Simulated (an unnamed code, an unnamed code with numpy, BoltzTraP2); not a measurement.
# What limits the mobility in Ba2SO (invented, alpha-NaFeO2 type)

Wanted: Fröhlich constants, polaron energies and a first estimate of mobilities in Ba2SO (invented, alpha-NaFeO2 type). The cell was relaxed beforehand at this level; its volume lies 2.7 % over that of the starting entry.

Main program and level: unnamed code; DFT PBE, scalar-relativistic, plane waves, PAW.

This is a report of a sequence of runs, with most program output left out.

### Step 1. Set-up

It takes space group R-3m (No. 166, trigonal). The conventional cell has a = 4.216 Å, b = 4.216 Å, c = 20.967 Å, α = 90.00°, β = 90.00°, γ = 120.00°. Nearest to O lie 6 Ba at 2.87 Å. S has 6 Ba at 3.13 Å nearest. Ba has 3 O at 2.87 Å and 3 S at 3.13 Å nearest. Farther neighbours and most contacts between anions are not listed.

### Step 2. Tight relaxation

The runs that follow take small differences, which need a base closer to rest than an ordinary relaxation gives.

input.yaml

```yaml
crystal:
  lattice:
    - [2.1080402777, 1.217077452, 6.9890499557]
    - [-2.1080402777, 1.217077452, 6.9890499557]
    - [0.0, -2.4341554134, 6.989049867]
  atoms:
    - { symbol: O, position: [1.0, 0.0, 0.0] }
    - { symbol: S, position: [0.5, 0.5, 0.5] }
    - { symbol: Ba, position: [0.260489824, 0.260489824, 0.260489824] }
    - { symbol: Ba, position: [0.739510176, 0.739510176, 0.739510176] }
kpoints:
  mp_grid: { grid: [9, 9, 9] }
hamiltonian:
  xc: pbe
scf:
  occupations: { method: fixed }
output:
  forces: true
  stress: true
  eigenvalues: true
relax:
  adjacent_minimum: "off"
  f_tol: 0.001
  max_steps: 60
  cell: { stress_tol: 0.01 }
```

On the command line:

```
$ dft run input.yaml --threads 2 --pin off --max-ram 5120MiB --backend cpu --events-out ev --progress --plain --runs-dir out
```

Elapsed: 7.2 s, on 2 threads of AMD EPYC 9R45, shared host; peak memory 0.56 GiB; 14 s of CPU time.

Little changed from the start: no atom moved by 0.005 Å and no cell edge by 0.1 %.

This step gave:

```yaml
free_energy: -13375.0927 eV
pressure: 0.001301 GPa
energy_per_atom: -3343.7732 eV
volume_per_atom: 26.90 Å³
vbm_k: 0, 0, 0
cbm_k: 0.1111, -0.4444, -0.4444
gap_on_the_ground_state_mesh: 2.156 eV
direct_gap_on_the_ground_state_mesh: 2.238 eV
```

### Step 3. Effective masses

The curvature is taken from levels at small steps around each extremum, in 13 directions and at two step lengths.

input.yaml

```yaml
crystal:
  lattice:
    - [2.1083248227, 1.2172417341, 6.9879988833]
    - [-2.1083248227, 1.2172417341, 6.9879988833]
    - [0.0, -2.4344839776, 6.9879987946]
  atoms:
    - { symbol: O, position: [1.0, 0.0, 0.0] }
    - { symbol: S, position: [0.5, 0.5, 0.5] }
    - { symbol: Ba, position: [0.2604839809, 0.2604839809, 0.2604839809] }
    - { symbol: Ba, position: [0.7395160191, 0.7395160191, 0.7395160191] }
kpoints:
  mp_grid: { grid: [9, 9, 9] }
hamiltonian:
  xc: pbe
scf:
  occupations: { method: gaussian, width: 0.01 }
  n_extra_bands: 10
output:
  eigenvalues: true
  eigenstates:
    kpoints:
      - [0.0, -0.5, -0.5]
      - [0.002684403, -0.502684403, -0.5]
      - [0.00154984, -0.49845016, -0.503099681]
      - [0.008897397, -0.491102603, -0.491102604]
      - [0.002994062, -0.500802257, -0.502191806]
      - [0.000802257, -0.502994062, -0.497808194]
      - [0.008189569, -0.49560675, -0.493708591]
      - [-0.00439325, -0.508189569, -0.506291409]
      [... 151 more points cut here ...]
checkpoint:
  read: start.run
  write: ck
  compress: false
  write_wavefunctions: false
  write_every: 100000
```

Run time: 4.3 s. Hardware: 2 threads; peak memory 0.53 GiB; 8.4 s of CPU time.

This step gave:

```
gap                             : 2.118 eV
least direct gap at the extrema : 2.194 eV
```

Principal masses from central differences at 0.008 and 0.03 1/Å; none where several bands meet, where no mass tensor could be fitted or where the gap at the point is too small for a parabola. Band extrema:

```tsv
band	point	k1	k2	k3	valleys in the zone	degeneracy	E - E_VBM (eV)	direct gap there (eV)	m1 (m_e)	m2 (m_e)	m3 (m_e)	DOS mass of one valley (m_e)	conductivity mass (m_e)	non-parabolicity (1/eV)
conduction	F	0	-0.5	-0.5	3	1	2.118	2.194	0.345	0.39	1.36	0.568	0.484	-
valence	Γ	0	0	0	1	2	0	3.419	-	-	-	-	-	-
valence	F	0	-0.5	-0.5	3	1	-0.0763	2.194	0.432	0.917	7.87	1.46	0.849	-
```

The refined gap is 2.118 eV, 38 meV under the value on the ground-state mesh, which misses an extremum. Spin–orbit coupling is left out, and with these heavy atoms it can move the edges and change the masses.

### Step 4. Deformation potentials

Levels of different cells share no zero. Differences between bands need none; single edges are taken against a deep semicore band.

This step: DFT PBE, scalar-relativistic, plane waves, PAW (unnamed code with numpy post-processing).

This step gave:

* modulus for uniform scaling (Voigt): 51.1 GPa
* conduction volume potential: 4.214 eV, from the deepest semicore band
* valence volume potential: 2.821 eV, from the deepest semicore band
* longitudinal constants: 75.2, 75.2, 87.8 GPa, along x, y and z of the run's Cartesian frame, ions relaxed
* effective acoustic potentials: 4.27, 3.78 eV, electrons and holes, as the scattering model takes them: the volume part, with a shear part where a uniaxial potential or b and d were obtained; below cubic symmetry the r.m.s. over the strain directions that were run, each counted once
* bulk modulus: 51.1 GPa
* volume deformation potential of the gap: 1.393 eV, dE_gap/dlnV
* pressure coefficient of the gap: -28 meV/GPa

Central differences at +-0.005; hydro per unit volume strain; mean over a degenerate set; potential at the nuclei: smooth potential under a Gaussian of 0.2 Å, mean over atoms; neither reference gives absolute potentials. Deformation, by row:

```tsv
strain	band	point	kx (Å⁻¹)	ky (Å⁻¹)	kz (Å⁻¹)	dE/d(strain), from the electrostatic potential at the nuclei (eV)	the same from the deepest semicore band (eV)	lowest branch less the mean (eV)	highest branch less the mean (eV)
hydro	conduction	F	0.745	0.43	-0.3	-	4.214	-	-
hydro	valence	Γ	0	0	0	-	2.821	0	0
xx	conduction	F	0.745	0.43	-0.3	-	5.068	-	-
xx	conduction	F	0	-0.86	-0.3	-	2.698	-	-
xx	valence	Γ	0	0	0	-	1.936	-1.803	1.803
zz	conduction	F	0.745	0.43	-0.3	-	4.109	-	-
zz	valence	Γ	0	0	0	-	4.645	0	0
```

One per cent more volume, by uniform scaling, moves the gap of 2.12 eV by +14 meV.

### Step 5. Linear response at Γ

The response to fields and displacements at Γ gives ε∞, the Born charges and the optical modes.

This step: DFT PBE, scalar-relativistic, plane waves, PAW (unnamed code).

input.yaml, the sections that differ from step 3:

```yaml
scf:
  occupations: { method: fixed }
output:
  eigenvalues: true
phonons:
  method: dfpt
  dielectric: true
  rigid_motions: translations
# crystal, kpoints, hamiltonian: as in step 3
# checkpoint: removed
```

Run time: 2.2 min. Hardware: 2 threads; peak memory 2.4 GiB.

Numbers from this step:

* point group: -3m

ε∞:

```
4.67 0.00 0.00
0.00 4.67 0.00
0.00 0.00 4.72
```

ε₀ (ions relaxed, fixed cell):

```
60.88  0.00  0.00
 0.00 60.88  0.00
 0.00  0.00 25.04
```

Born charge (rows field, columns displacement) (e), principal values of the symmetric part by kind of site:

```tsv
atom	atoms with these values	low	middle	high	mean
O1	1	-2.86	-2.83	-2.83	-2.84
S2	1	-2.60	-2.50	-2.50	-2.53
Ba3	2	2.67	2.67	2.73	2.69
```

In full for Ba3:

```
2.67 0.00 0.00
0.00 2.67 0.00
0.00 0.00 2.73
```

Transverse modes. Infrared lines, with heights relative to the strongest:

```tsv
position (cm⁻¹)	label	IR intensity ((D/A)^2/amu), degenerate modes summed, relative
61	Eg	0.0
80	Eu	100
134	A2u	51
142	A1g	0.0
170	Eu	3.2
283	A2u	2.2
```

No LO-TO term; unit eigenvectors of the mass-weighted matrix. The modes at Γ (shares of kinetic energy by element, %):

```tsv
mode	frequency (cm⁻¹)	symmetry	O %	S %	Ba %
1	0.0	-	5	10	85
2	0.0	-	5	10	85
3	0.0	-	5	10	85
4	60.8	Eg	0	0	100
5	60.8	Eg	0	0	100
6	79.7	Eu	77	12	11
7	79.7	Eu	77	12	11
8	134.3	A2u	42	43	15
9	142.2	A1g	0	0	100
10	170.3	Eu	18	78	4
11	170.3	Eu	18	78	4
12	283.3	A2u	53	47	0
```

Displacements in mode 5 (60.8 cm⁻¹), the largest set to 1:
```
O1   0.00  0.00  0.00
S2   0.00  0.00  0.00
Ba3  0.64  1.00  0.00
Ba4 -0.64 -1.00  0.00
```

Displacements in mode 8 (134.3 cm⁻¹), the largest set to 1:
```
O1   0.00  0.00  1.00
S2   0.00  0.00  0.72
Ba3  0.00  0.00 -0.14
Ba4  0.00  0.00 -0.14
```

The ions raise the dielectric constant from 4.69 to 48.9, as means over the axes. At Γ itself the modes leave out the LO-TO term; with it the longitudinal polar modes lie above their transverse partners.

### Step 6. Models fed with these numbers

The masses and dielectric data now enter closed formulas: Feynman's polaron for polar coupling, and, with the potentials and the stiffness, relaxation times for acoustic, polar and impurity scattering.

This step: DFT PBE, scalar-relativistic, plane waves, PAW (unnamed code with numpy post-processing).

This step gave:

```
electron hydrogenic level : 2.75 meV, effective-mass donor or acceptor, conductivity mass and static constant
electron bohr radius      : 53.5 Å
hole hydrogenic level     : 6.45 meV, effective-mass donor or acceptor, conductivity mass and static constant
hole bohr radius          : 22.8 Å
Wannier exciton binding   : 210, 1.93 meV, with eps_inf and with eps_static
```

Parabolic valleys; elastic rates added, polar scattering with in-scattering (Rode's ladder). Electrons at 300 K, model:

```tsv
n = N_ionised (cm^-3)	mobility (cm²/Vs)	|S| (uV/K)	conductivity (S/cm)	power factor (uW/cm K²)
1.00e15	34.2	1072	0.00548	0.00631
1.00e16	34.2	874	0.0548	0.0419
1.00e17	34.1	676	0.547	0.25
1.00e18	33.7	479	5.39	1.24
1.00e19	31.5	288	50.5	4.18
1.00e20	29.3	131	469	8.09
```

Isotropic Froehlich model, one effective LO mode; binding, v, w, mass and radius near 0 K, while the mobility takes v and w at 300 K. Polarons, by row:

```tsv
carrier	Froehlich alpha	alpha hw (meV)	Feynman binding energy (meV)	v	w	model mass v²/w² (band masses)	radius (Å)	Hellwarth mobility at 300 K (cm²/Vs)
electron	2.78	103	108	3.34	2.54	1.73	19.7	15.2
hole	4.66	173	188	3.88	2.16	3.22	8.51	2.3
```

300 K, model. Mobility, electron, mobility against carriers:

```tsv
carriers (cm^-3)	mobility, electron, mobility (cm²/Vs)
1.0e15	34.2
1.0e16	34.2
1.0e17	34.1
1.0e18	33.7
1.0e19	31.5
1.0e20	29.3
```

Models at n = N_ionised = 1e16 cm^-3; no intervalley or optical deformation scattering. Table of electron mobility by temperature; values in cm²/Vs:

```tsv
temperature (K)	Hellwarth polaron	acoustic	polar optical	impurity	total
100	133	6670	962	1.7e5	810
150	42.8	3630	197	2.8e5	185
200	25.1	2360	84.2	4.0e5	80.8
300	15.2	1280	35.2	6.7e5	34.2
400	12	834	23.3	9.7e5	22.6
500	10.4	597	18.4	1.3e6	17.8
700	8.74	360	14.2	2.0e6	13.5
```

Models at n = N_ionised = 1e16 cm^-3; no intervalley or optical deformation scattering. The hole mobility, Hellwarth polaron by temperature:

```tsv
temperature (K)	hole mobility, Hellwarth polaron (cm²/Vs)
100	20.1
150	6.3
200	3.67
300	2.3
400	1.91
500	1.73
700	1.56
```

Formulas: α = (e²/4πε₀ħ)(1/ε∞ − 1/ε₀)√(m/2ħω) with the density-of-states mass of one valley; Feynman's variational v and w at temperature (Ōsaka), with Hellwarth's mobility on the conductivity mass; acoustic rate ∝ D² kT g(E)/C; Brooks–Herring impurities; elastic rates added at each energy, and the polar term solved with its in-scattering on Rode's ladder of energies E ± ħω; hydrogenic level 13.6 eV · m/ε₀² on the conductivity mass. The relaxation-time rows were computed again from the same inputs, since a first pass had left out the in-scattering and read low.

The models took:

| Property | Result |
| --- | --- |
| masses from | DFT PBE, scalar-relativistic, plane waves, PAW  |
| coupling from | DFT PBE, scalar-relativistic, plane waves, PAW  |
| ε∞ | 4.689  |
| ε static | 48.93  |
| LO energy | 37.06 meV, effective (Hellwarth-Biaggio B) |
| longitudinal modulus | 79.4 GPa |
| potential reference | deepest semicore band  |
| electron DOS mass | 0.568 m_e, one valley and band |
| electron conductivity mass | 0.484 m_e |
| electron valleys or bands | 3  |
| electron deformation potential | 4.27 eV (0.5 at least) |
| hole DOS mass | 1.59 m_e, one valley and band |
| hole conductivity mass | 1.14 m_e |
| hole valleys or bands | 2  |

### Step 7. What came out

| Property | Result |
| --- | --- |
| electron polaron | α = 2.78, binding 108 meV, Hellwarth mobility (polar modes) 15.2 cm²/Vs at 300 K |
| hole polaron | α = 4.66, binding 188 meV, Hellwarth mobility (polar modes) 2.3 cm²/Vs at 300 K |
| electron mobility, model, 300 K, 1e17 cm⁻³ | 34.1 cm²/Vs |
| electron hydrogenic level | 2.75 meV, effective-mass donor or acceptor, conductivity mass and static constant |
| electron bohr radius | 53.5 Å |
| hole hydrogenic level | 6.45 meV, effective-mass donor or acceptor, conductivity mass and static constant |
| hole bohr radius | 22.8 Å |
| Wannier exciton binding | 210, 1.93 meV, with eps_inf and with eps_static |

What this shows: The relaxation-time mobilities include in-scattering, computed again from the inputs after a first pass without it. Both carriers couple with intermediate strength, and form large polarons of raised mass. No relaxation-time mobility is given for the hole: its polar coupling is too strong for a scattering picture. The continuum model cannot tell whether a carrier traps itself on a few atoms, as holes do in many halides and oxides. Two models stand side by side: the polaron model dresses the carrier and counts polar modes alone, while the relaxation-time model keeps the bare mass and adds acoustic and impurity scattering, so their mobilities need not agree. Hellwarth's formula also reads low where kT is well under the phonon energy, by about 3kT/2ħω. For electrons at 300 K and 1e16 cm⁻³ the polar optical scattering limits the model's mobility. The masses differ strongly by direction, which one averaged mobility hides. These are closed-form models on parabolic, isotropic bands, good for trends. They leave out intervalley, optical deformation and piezoelectric scattering, so where polar coupling is weak the mobilities can be several times too high, for holes up to ten times. Semilocal functionals usually give gaps that are too small, and light masses that are too light along with them. Spin–orbit coupling is left out, which can shift and split bands of the heavier elements. The structure was built on a prototype and is not known to exist; its stability against other structures was not tested. Heavy hole masses rest on level differences of a few meV, which the changing plane-wave count disturbs at this cutoff; they can be off by a quarter.

[Launcher and loader lines and one remark on files are left out of these logs.]

[Logs are printed without paths, hosts, clocks, repeated set-up lines and the standing remarks that a program may print on its own settings, such as how far it seeks lower states.]

[Hosts, paths, dates, database ids (printed as entryN), source tags and the programs' standing remarks are cut or masked in the printed files.]
